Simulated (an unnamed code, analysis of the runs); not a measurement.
## linear Ge chain: one bond drawn out

Wanted: the passage from contact to tunnelling in a linear Ge chain.

Main program and level: unnamed code; DFT PBEsol, plane waves, PAW; relaxation of a chain's period, in the first sound run; inputs show where later runs differ.

Most raw output is cut from this account.

## Step 1: The structure

The cell holds 1 atom: 1 Ge. Cell: a = 7.500 Å, b = 7.500 Å, c = 2.232 Å, α = 90.0°, β = 90.0°, γ = 90.0°. Vacuum lies along a and b. The structure's axis is c.

## Step 2: Relaxation of atoms and period

Band widths follow the bond lengths, so the chain is relaxed first. The atoms and the third cell vector are free; the box across stays fixed as vacuum. Moments are seeded so that a magnetic state can form if it lies lower. A Fermi-Dirac smearing is set since the result may be a metal. The pressure printed is a third of the stress's trace over the whole box, vacuum included; only the stress along the axis is relaxed.

Contents of input.yaml:

```yaml
crystal:
  lattice:
    - [7.5, 0.0, 0.0]
    - [0.0, 7.5, 0.0]
    - [0.0, 0.0, 2.232]
  atoms:
    - { symbol: Ge, position: [0.5, 0.5, 0.0], spin: 0.3 }
magnetization:
  spin_polarized: true
kpoints:
  mp_grid: { grid: [1, 1, 36] }
scf:
  occupations: { method: fermi_dirac, width: 0.05 }
hamiltonian:
  xc: pbesol
relax:
  cell: { fix: [a, b, alpha, beta, gamma] }
  max_steps: 60
```

Command:

```bash
dft run input.yaml --threads 4 --pin off --max-ram 8192MiB --backend cpu --events-out ev --progress --plain --runs-dir out
```

Wall time 9 s (4 threads of Arm Neoverse V1, shared host); peak memory 0.39 GiB.

The steps of the relaxation:

```tsv
step	energy less that of the first step (eV)	largest force component (eV/Å)	pressure (GPa)	volume (Å³)
1	0.0000	0.0000	1.06	125.55
2	-0.0403	0.0000	0.75	128.21
3	-0.0479	0.0000	-0.29	133.63
4	-0.0577	0.0000	0.04	131.54
5	-0.0579	0.0000	0.12	131.17
6*	-0.0581	0.0000	0.12	131.17
```

Relaxation steps marked * repeat the geometry before them on a plane-wave basis chosen anew for their cell, so energy and pressure can jump there.

```tsv
cell as run	before	after	change
c (Å)	2.232	2.332	+4.5 %
```

The relaxed structure:

```cif
data_structure
_symmetry_space_group_name_H-M 'P 1'
_symmetry_Int_Tables_number 1
_cell_length_a 7.5000
_cell_length_b 7.5000
_cell_length_c 2.3318
_cell_angle_alpha 90.000
_cell_angle_beta 90.000
_cell_angle_gamma 90.000
_cell_volume 131.17
loop_
_atom_site_label
_atom_site_type_symbol
_atom_site_fract_x
_atom_site_fract_y
_atom_site_fract_z
_atom_site_occupancy
Ge1 Ge 0.50000 0.50000 0.00000 1
```

This step gave:

| Property | Result |
| --- | --- |
| energy at zero smearing | -4251.7619 eV |
| cell length along the wire | 2.332 Å |

The cell's length comes to 2.332 Å with no moment.

## Step 3: The perfect wire

This step: DFT PBEsol, plane waves, PAW; channels and complex bands of a perfect chain (unnamed code).

At the relaxed period the Bloch states of the perfect chain are found at each energy: those that move forward count the open channels, and those that decay describe how a disturbance dies away inside the wire itself. An energy step of 0.035 eV is under the 0.039 eV that the program asks for its thermal average at 300 K.

input.yaml, the sections that differ from step 2:

```yaml
crystal:
  lattice:
    - [7.5, 0.0, 0.0]
    - [0.0, 7.5, 0.0]
    - [0.0, 0.0, 2.3318249335]
  atoms:
    - { symbol: Ge, position: [0.5, 0.5, 0.0] }
kpoints:
  mp_grid: { grid: [1, 1, 35] }
output:
  transmission:
    e_range: [-2, 2]
    de: 0.035
    kmesh: [1, 1]
    reduced_basis: true
    leads: [[0, 0]]
# scf, hamiltonian: as in step 2
# magnetization: removed
# relax: removed
```

It took 7.6 s on 4 threads; peak memory 0.41 GiB; 25 s of CPU time.

This step gave:

```yaml
energy_at_zero_smearing: -4251.7492 eV
channels_at_the_energy_nearest_the_fermi_level_one_spin: 3
conductance_of_the_lead_as_this_run_defines_it: 3.000 G₀
band_gap: 0 eV
```

Open channels of the lead, one spin against energy, zero at the Fermi level:

```tsv
energy (eV)	open channels of the lead, one spin
-2.000	1
-1.790	1
-1.615	1
-1.405	1
-1.195	1
-0.985	3
-0.810	3
-0.600	3
-0.390	3
-0.215	3
-0.005	3
0.205	3
0.415	3
0.590	3
0.800	3
1.010	3
1.185	3
1.395	3
1.605	3
1.815	3
```

The slowest values at each energy, most degenerate partners merged, listed up to 1.5 1/Å. The Im kz of the slowest decaying states by energy, zero at the Fermi level:

```tsv
energy (eV)	decay 1 (Å⁻¹)	decay 2 (Å⁻¹)	decay 3 (Å⁻¹)	decay 4 (Å⁻¹)
-2.000	0.456	1.22	1.37	1.50
-1.790	0.396	1.20	1.35	1.48
-1.615	0.337	1.18	1.34	1.46
-1.405	0.248	1.15	1.32	1.44
-1.195	0.0974	1.13	1.29	1.42
-0.985	1.10	1.27	1.40	1.42
-0.810	1.08	1.25	1.39	1.41
-0.600	1.06	1.23	1.37	1.39
-0.390	1.03	1.21	1.35	1.37
-0.215	1.01	1.19	1.33	1.35
-0.005	0.977	1.17	1.31	1.33
0.205	0.948	1.14	1.29	1.31
0.415	0.918	1.12	1.26	1.29
0.590	0.892	1.10	1.25	1.28
0.800	0.860	1.07	1.22	1.25
1.010	0.826	1.04	1.20	1.23
1.185	0.798	1.02	1.18	1.21
1.395	0.762	0.994	1.16	1.19
1.605	0.724	0.965	1.13	1.17
1.815	0.684	0.936	1.11	1.15
```

By hand: the program gives 4.1323 × 10^14 S/m² over the cell's cross-section of 56.25 Å² = 5.625 × 10^-19 m², so one cell conducts 2.324 × 10^-4 S. Divided by G0 = 2e²/h = 7.748 × 10^-5 S this is 3.00 G0, a resistance of 4.30 kΩ.

At the computed energy nearest the Fermi level there are 3 channels a spin, and the thermal average gives 3.00 G₀.

## Step 4: Transmission, stretch of the bond -0.2 Å

This step: DFT PBEsol, plane waves, PAW; transmission of a junction in a chain (unnamed code).

System of this step: linear Ge chain. The cell holds 13 atoms: 13 Ge. Cell: a = 7.500 Å, b = 7.500 Å, c = 30.114 Å, α = 90.0°, β = 90.0°, γ = 90.0°. Vacuum lies along a and b. The structure's axis is c.

The cell is now read as a scatterer between two semi-infinite leads, named by two sites one period apart. The scattering states in its self-consistent potential are matched to the leads' states at each energy. One point across is taken, as for a wire in vacuum.

Contents of input.yaml:

```yaml
crystal:
  lattice:
    - [7.5, 0.0, 0.0]
    - [0.0, 7.5, 0.0]
    - [0.0, 0.0, 30.113724135]
  atoms:
    - { symbol: Ge, position: [0.5, 0.5, 0.0] }
    - { symbol: Ge, position: [0.5, 0.5, 0.077433961] }
    - { symbol: Ge, position: [0.5, 0.5, 0.154867922] }
    - { symbol: Ge, position: [0.5, 0.5, 0.232301882] }
    - { symbol: Ge, position: [0.5, 0.5, 0.309735843] }
    - { symbol: Ge, position: [0.5, 0.5, 0.387169804] }
    - { symbol: Ge, position: [0.5, 0.5, 0.457962275] }
    - { symbol: Ge, position: [0.5, 0.5, 0.535396235] }
    - { symbol: Ge, position: [0.5, 0.5, 0.612830196] }
    - { symbol: Ge, position: [0.5, 0.5, 0.690264157] }
    - { symbol: Ge, position: [0.5, 0.5, 0.767698118] }
    - { symbol: Ge, position: [0.5, 0.5, 0.845132078] }
    - { symbol: Ge, position: [0.5, 0.5, 0.922566039] }
kpoints:
  mp_grid: { grid: [1, 1, 4] }
scf:
  occupations: { method: fermi_dirac, width: 0.05 }
hamiltonian:
  xc: pbesol
output:
  transmission:
    e_range: [-2, 2]
    de: 0.035
    kmesh: [1, 1]
    reduced_basis: true
    leads: [[12, 0]]
  dos: { projected: true, e_range: [-4, 3] }
  write_potential: true
  write_density: true
  volumetric_format: npy
```

Run time: 38 s. Hardware: 4 threads; peak memory 2.9 GiB.

This step gave:

```yaml
energy_at_zero_smearing: -55272.6321 eV
transmission_at_the_energy_nearest_the_fermi_level_one_spin: 2.921
step_of_the_lead_s_hamiltonian: 16.2 meV
conductance_of_the_junction: 2.921 G₀
```

The transmission, one spin by energy, zero at the Fermi level:

```tsv
energy (eV)	transmission, one spin
-2.00	0.961
-1.90	0.963
-1.79	0.964
-1.69	0.965
-1.58	0.966
-1.48	0.967
-1.37	0.968
-1.23	0.969
-1.12	1.58
-1.02	2.38
-0.92	2.64
-0.81	2.73
-0.70	2.77
-0.60	2.81
-0.49	2.85
-0.39	2.88
-0.28	2.91
-0.18	2.92
-0.07	2.92
-0.01	2.92
0.07	2.92
0.17	2.91
0.28	2.90
0.38	2.89
0.48	2.89
0.59	2.88
0.69	2.88
0.80	2.87
0.91	2.87
1.01	2.87
1.11	2.86
1.22	2.86
1.36	2.86
1.47	2.86
1.57	2.86
1.68	2.86
1.78	2.86
1.89	2.86
1.99	2.87
```

Table of open channels of the lead, one spin by energy, zero at the Fermi level:

energy (eV), open channels of the lead, one spin and a bar from the least value:
```
    -2.00       1.00 
    -1.90       1.00 
    -1.79       1.00 
    -1.69       1.00 
    -1.58       1.00 
    -1.48       1.00 
    -1.37       1.00 
    -1.23       1.00 
    -1.12       3.00 ##############################
    -1.02       3.00 ##############################
    -0.92       3.00 ##############################
    -0.81       3.00 ##############################
    -0.70       3.00 ##############################
    -0.60       3.00 ##############################
    -0.49       3.00 ##############################
    -0.39       3.00 ##############################
    -0.28       3.00 ##############################
    -0.18       3.00 ##############################
    -0.07       3.00 ##############################
    -0.01       3.00 ##############################
     0.07       3.00 ##############################
     0.17       3.00 ##############################
     0.28       3.00 ##############################
     0.38       3.00 ##############################
     0.48       3.00 ##############################
     0.59       3.00 ##############################
     0.69       3.00 ##############################
     0.80       3.00 ##############################
     0.91       3.00 ##############################
     1.01       3.00 ##############################
     1.11       3.00 ##############################
     1.22       3.00 ##############################
     1.36       3.00 ##############################
     1.47       3.00 ##############################
     1.57       3.00 ##############################
     1.68       3.00 ##############################
     1.78       3.00 ##############################
     1.89       3.00 ##############################
     1.99       3.00 ##############################
```

Projected DOS an atom over height of the atomic layer and energy from the Fermi level. Layers: Ge Ge Ge Ge Ge Ge Ge Ge Ge Ge Ge Ge Ge (hydrogen named only where alone); broadened by a Gaussian of 0.15 eV, since few k-points sample the long cell.

Ten even steps from '0' (0.04 states/eV) to '9' (2.37 states/eV), each cell a mean:
```
1221211212213
1322222222313
2222322322222
3132322323131
2222322322222
2433422433424
3323322332333
4434422443443
4456433465445
6786455468766
7765699656777
2222355322222
0000000000000
0000000000000
0000000000000
0000000000000
0000000000000
0000000000000
0000000000000
0000000000000
0000000000000
0000000000000
```
Columns: height of the atomic layer (Å) from 6.9e-9 to 27.8; rows upwards: energy from the Fermi level (eV) from -3.98 to 1.47.

By hand: the program gives 4.0231 × 10^14 S/m² over the cell's cross-section of 56.25 Å² = 5.625 × 10^-19 m², so one cell conducts 2.263 × 10^-4 S. Divided by G0 = 2e²/h = 7.748 × 10^-5 S this is 2.92 G0, a resistance of 4.42 kΩ.

The conductance is 2.92 G₀, with 3 channels a spin open in the lead. The lead's Hamiltonian steps by 16.2 meV, which the program lets pass, though it counts in the error estimate.

## Step 5: Transmission between the leads, stretch of the bond 0.3 Å

The bond is now opened by 0.3 Å, the other bonds kept.

The cell differs from the one that the last finished run ended in (c 30.114 → 30.614 Å).

input.yaml, the sections that differ from step 4:

```yaml
crystal:
  lattice:
    - [7.5, 0.0, 0.0]
    - [0.0, 7.5, 0.0]
    - [0.0, 0.0, 30.613724135]
  atoms:
    - { symbol: Ge, position: [0.5, 0.5, 0.0] }
    - { symbol: Ge, position: [0.5, 0.5, 0.076169267] }
    - { symbol: Ge, position: [0.5, 0.5, 0.152338534] }
    - { symbol: Ge, position: [0.5, 0.5, 0.228507802] }
    - { symbol: Ge, position: [0.5, 0.5, 0.304677069] }
    - { symbol: Ge, position: [0.5, 0.5, 0.380846336] }
    - { symbol: Ge, position: [0.5, 0.5, 0.46681513] }
    - { symbol: Ge, position: [0.5, 0.5, 0.542984397] }
    - { symbol: Ge, position: [0.5, 0.5, 0.619153664] }
    - { symbol: Ge, position: [0.5, 0.5, 0.695322931] }
    - { symbol: Ge, position: [0.5, 0.5, 0.771492198] }
    - { symbol: Ge, position: [0.5, 0.5, 0.847661466] }
    - { symbol: Ge, position: [0.5, 0.5, 0.923830733] }
# kpoints, scf, hamiltonian, output: as in step 4
```

It took 38 s on 4 threads; peak memory 2.9 GiB.

Numbers from this step:

- energy at zero smearing: -55272.7203 eV
- transmission at the energy nearest the Fermi level, one spin: 2.815
- step of the lead's Hamiltonian: 33.5 meV
- conductance of the junction: 2.813 G₀

Transmission, one spin against energy, zero at the Fermi level:

```tsv
energy (eV)	transmission, one spin
-2.000	0.908
-1.790	0.914
-1.615	0.917
-1.405	0.921
-1.195	0.923
-0.985	1.85
-0.810	2.35
-0.600	2.49
-0.390	2.68
-0.215	2.79
-0.040	2.82
-0.005	2.81
0.205	2.78
0.415	2.73
0.590	2.70
0.800	2.69
1.010	2.68
1.185	2.67
1.395	2.66
1.605	2.66
1.815	2.67
```

Projected DOS an atom over height of the atomic layer and energy from the Fermi level. Layers: Ge Ge Ge Ge Ge Ge Ge Ge Ge Ge Ge Ge Ge (hydrogen named only where alone); broadened by a Gaussian of 0.15 eV, since few k-points sample the long cell.

Ten even steps from '_' (0.09 states/eV) to '@' (2.17 states/eV), each cell a mean:
```
..::::..----..::::..--..--
..--::::----::::--..--..--
--::--..----..--::--::--::
==..==..====..==..==..==..
::::--::----::--::::::::::
::----::====::----::==::==
--==----++++----==----==--
====::==****==::====--==--
**====##****##====**++==++
**##@@@@****@@@@##**##%%##
##%%##++----++##%%########
::......____......::::::::
__________________________
__________________________
__________________________
__________________________
__________________________
__________________________
__________________________
__________________________
__________________________
__________________________
```
Columns: height of the atomic layer (Å) from 2.33 to 30.6 (not evenly spaced); rows upwards: energy from the Fermi level (eV) from -3.98 to 1.47.

The conductance is 2.81 G₀, with 3 channels a spin open in the lead. The conductance is 0.96 times that of the last run that gave one. The lead's Hamiltonian steps by 33.5 meV, which the program calls too much for a lead.

## Step 6: Conductance and thermopower from T(E)

This step: Landauer integrals over the computed T(E), interpolated linearly between its energies (analysis of the runs above).

Conductance and thermopower are moments of T(E) over the thermal window; sliding the window along E stands for a gate that leaves T(E) rigid.

Numbers from this step:

| Item | Value |
| --- | --- |
| conductance at 300 K, interpolated from T(E) | 2.812 G₀ |
| thermopower at 300 K | 0.1919 μV/K |
| Lorenz number over L0 | 0.9976 |

T(E) held rigid; rough near sharp steps of T(E). Conductance at 300 K against shift of the leads' level:

```tsv
shift of the leads' level (eV)	conductance at 300 K (G₀)
-1.6	0.918
-1.4	0.921
-1.2	0.941
-1.0	1.78
-0.8	2.34
-0.6	2.50
-0.4	2.66
-0.2	2.79
0.0	2.81
0.2	2.78
0.4	2.73
0.6	2.70
0.8	2.69
1.0	2.68
1.2	2.67
1.4	2.66
1.6	2.66
```

T(E) held rigid; rough near sharp steps of T(E). Thermopower at 300 K against shift of the leads' level:

```tsv
shift of the leads' level (eV)	thermopower at 300 K (μV/K)
-1.6	-0.141
-1.4	-0.115
-1.2	-7.32
-1.0	-16.8
-0.8	-4.08
-0.6	-2.10
-0.4	-2.33
-0.2	-0.919
0.0	0.192
0.2	0.639
0.4	0.521
0.6	0.224
0.8	0.0914
1.0	0.127
1.2	0.169
1.4	0.106
1.6	-0.0548
```

The two levels move by half the bias each and T(E) is held rigid. Current from the zero-bias T(E) against bias:

```tsv
bias (V)	current from the zero-bias T(E) (μA)
0.000	0
0.100	21.8
0.200	43.5
0.300	65.2
0.400	86.9
0.500	108
0.600	130
0.700	151
0.800	172
0.900	193
1.000	213
1.100	234
1.200	254
1.300	274
1.400	294
1.500	314
1.600	333
1.700	353
1.800	372
1.900	390
2.000	408
```

By hand, Mott's formula: S = −(π²k²T/3e) d ln T/dE, and π²k²T/3e = 7.33 μV/K × eV at 300 K. The computed T is 2.82 at -0.075 eV and 2.81 at +0.065 eV, so d ln T/dE ≈ -0.0254 per eV and S ≈ 0.186 μV/K, against 0.192 from the integrals.

The thermopower is 0.192 μV/K. The Lorenz ratio is 1.00, where the Wiedemann-Franz law gives 1. Moving the level by up to 0.1 eV either way gives -0.28 to 0.50 μV/K.

## Step 7: Transmission between the leads, stretch of the bond 0.7 Å

This step: DFT PBEsol, plane waves, PAW; transmission of a junction in a chain (unnamed code).

The bond is now opened by 0.7 Å, the other bonds kept.

The cell differs from the one that the last finished run ended in (c 30.614 → 31.014 Å).

input.yaml, the sections that differ from step 5:

```yaml
crystal:
  lattice:
    - [7.5, 0.0, 0.0]
    - [0.0, 7.5, 0.0]
    - [0.0, 0.0, 31.013724135]
  atoms:
    - { symbol: Ge, position: [0.5, 0.5, 0.0] }
    - { symbol: Ge, position: [0.5, 0.5, 0.075186873] }
    - { symbol: Ge, position: [0.5, 0.5, 0.150373746] }
    - { symbol: Ge, position: [0.5, 0.5, 0.225560619] }
    - { symbol: Ge, position: [0.5, 0.5, 0.300747491] }
    - { symbol: Ge, position: [0.5, 0.5, 0.375934364] }
    - { symbol: Ge, position: [0.5, 0.5, 0.47369189] }
    - { symbol: Ge, position: [0.5, 0.5, 0.548878763] }
    - { symbol: Ge, position: [0.5, 0.5, 0.624065636] }
    - { symbol: Ge, position: [0.5, 0.5, 0.699252509] }
    - { symbol: Ge, position: [0.5, 0.5, 0.774439381] }
    - { symbol: Ge, position: [0.5, 0.5, 0.849626254] }
    - { symbol: Ge, position: [0.5, 0.5, 0.924813127] }
# kpoints, scf, hamiltonian, output: as in step 5
```

Elapsed: 40 s, on 4 threads; peak memory 3 GiB; 2.5 min of CPU time.

The transmission, one spin by energy, zero at the Fermi level:

```tsv
energy (eV)	transmission, one spin
-2.000	0.604
-1.790	0.621
-1.615	0.632
-1.405	0.643
-1.195	0.654
-0.985	0.872
-0.810	1.17
-0.600	1.31
-0.390	1.63
-0.215	1.95
-0.040	2.06
-0.005	2.05
0.205	1.92
0.415	1.79
0.590	1.74
0.800	1.73
1.010	1.72
1.185	1.70
1.395	1.69
1.605	1.69
1.815	1.74
```

The conductance is 2.04 G₀, with 3 channels a spin open in the lead. The conductance is 0.73 times that of the last run that gave one. The lead's Hamiltonian steps by 69.3 meV, which the program calls too much for a lead.

## Step 8: Transmission between the leads, stretch of the bond 1.2 Å

The bond is now opened by 1.2 Å, the other bonds kept.

The cell differs from the one that the last finished run ended in (c 31.014 → 31.514 Å).

input.yaml, the sections that differ from step 7:

```yaml
crystal:
  lattice:
    - [7.5, 0.0, 0.0]
    - [0.0, 7.5, 0.0]
    - [0.0, 0.0, 31.513724135]
  atoms:
    - { symbol: Ge, position: [0.5, 0.5, 0.0] }
    - { symbol: Ge, position: [0.5, 0.5, 0.07399395] }
    - { symbol: Ge, position: [0.5, 0.5, 0.1479879] }
    - { symbol: Ge, position: [0.5, 0.5, 0.221981851] }
    - { symbol: Ge, position: [0.5, 0.5, 0.295975801] }
    - { symbol: Ge, position: [0.5, 0.5, 0.369969751] }
    - { symbol: Ge, position: [0.5, 0.5, 0.482042349] }
    - { symbol: Ge, position: [0.5, 0.5, 0.556036299] }
    - { symbol: Ge, position: [0.5, 0.5, 0.630030249] }
    - { symbol: Ge, position: [0.5, 0.5, 0.704024199] }
    - { symbol: Ge, position: [0.5, 0.5, 0.778018149] }
    - { symbol: Ge, position: [0.5, 0.5, 0.8520121] }
    - { symbol: Ge, position: [0.5, 0.5, 0.92600605] }
# kpoints, scf, hamiltonian, output: as in step 7
```

The job ended after 40 s (4 threads; peak memory 3 GiB).

The transmission, one spin by energy, zero at the Fermi level:

```tsv
energy (eV)	transmission, one spin
-2.000	0.252
-1.790	0.268
-1.615	0.279
-1.405	0.292
-1.195	0.304
-0.985	0.351
-0.810	0.443
-0.600	0.494
-0.390	0.617
-0.215	0.835
-0.040	0.968
-0.005	0.967
0.205	0.861
0.415	0.780
0.590	0.764
0.800	0.773
1.010	0.782
1.185	0.781
1.395	0.782
1.605	0.797
1.815	0.835
```

The conductance is 0.959 G₀, with 3 channels a spin open in the lead. The conductance is 0.47 times that of the last run that gave one. The lead's Hamiltonian steps by 102.8 meV, which the program calls too much for a lead. The largest term of the program's error estimate is 6 %.

[end of part 1 of 2]

[Logs are printed without paths, hosts, clocks, repeated set-up lines and the standing remarks that a program may print on its own settings, such as how far it seeks lower states.]

[Hosts, paths, dates, database ids (printed as entryN), source tags and the programs' standing remarks are cut or masked in the printed files.]
